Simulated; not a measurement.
Entries from a set of simulations; values are calculated unless marked as measured.

Electron–phonon scattering in Pd(111) film of 5 layers. The cell holds 5 atoms: 5 Pd. Cell: a = 2.699 Å, b = 2.699 Å, c = 41.767 Å, α = 90.0°, β = 90.0°, γ = 120.0°. It derives from Pd. Vacuum lies along c. The calculation used DFT PBEsol, scalar-relativistic, plane waves, PAW, with cutoff 420 eV, 12×12×1 k-mesh, Methfessel-Paxton occupations, smearing width 0.2 eV, 24×24×1 scattering mesh, 3×3×1 q-mesh in one of its runs. The run is PBEsol, q 3×3×1, k 12×12×1, scattering 24×24×1 and the coupling constant λ is 0.338. The log mean phonon energy ħω_log is 12.7 meV. The states at the Fermi level are 5.51 states/eV/spin/cell, the sheet resistance at 300 K is 87.9 Ω per square and the change between its two finest scattering meshes is λ 7 %, resistivity at 300 K 5 %. The time of that run is 26 min. It took 7 runs, 50 min in all on 4 threads of Arm Neoverse V2, shared host (the runs of this entry). On the last rung that gave a resistivity at the base settings (q 3×3×1, k 12×12×1, scattering 24×24×1), Pd(111) film of 5 layers has λ = 0.34 and a phonon-limited sheet resistance of 87.9 Ω per square at 300 K. In doubt: the program doubts the meshes or the phonons of the coupling sums (in some of the runs), which bears on λ, Tc and transport values. Values taken over the cell's volume include its vacuum. The program's warnings: symmetry narrowed by fft grid. The structure is a hand-built model. By the run's own test, which takes the component that moves most, the resistivity at 300 K moves by 5 % between its two finest scattering meshes, so it is not converged. In the run quoted no mode is imaginary at the wavevectors of the 3×3×1 mesh; wavevectors off that mesh are interpolated. Only scattering by harmonic phonons counts; impurities, grain boundaries and thermal expansion are left out. The structure was built by hand as an ordered model, and its stability against other phases was not tested.

```
Pd
1.0
     2.69948    0.00000    0.00000
    -1.34974    2.33782    0.00000
     0.00000    0.00000   41.76714
Pd
5
Direct
  0.00000 0.00000 0.13074
  0.33333 0.66667 0.18510
  0.66667 0.33333 0.23923
  0.00000 0.00000 0.29335
  0.33333 0.66667 0.34771
```

[Logs are printed without paths, hosts, clocks, repeated set-up lines and the standing remarks that a program may print on its own settings, such as how far it seeks lower states.]

[Hosts, paths, dates, database ids (printed as entryN), source tags and the programs' standing remarks are cut or masked in the printed files.]
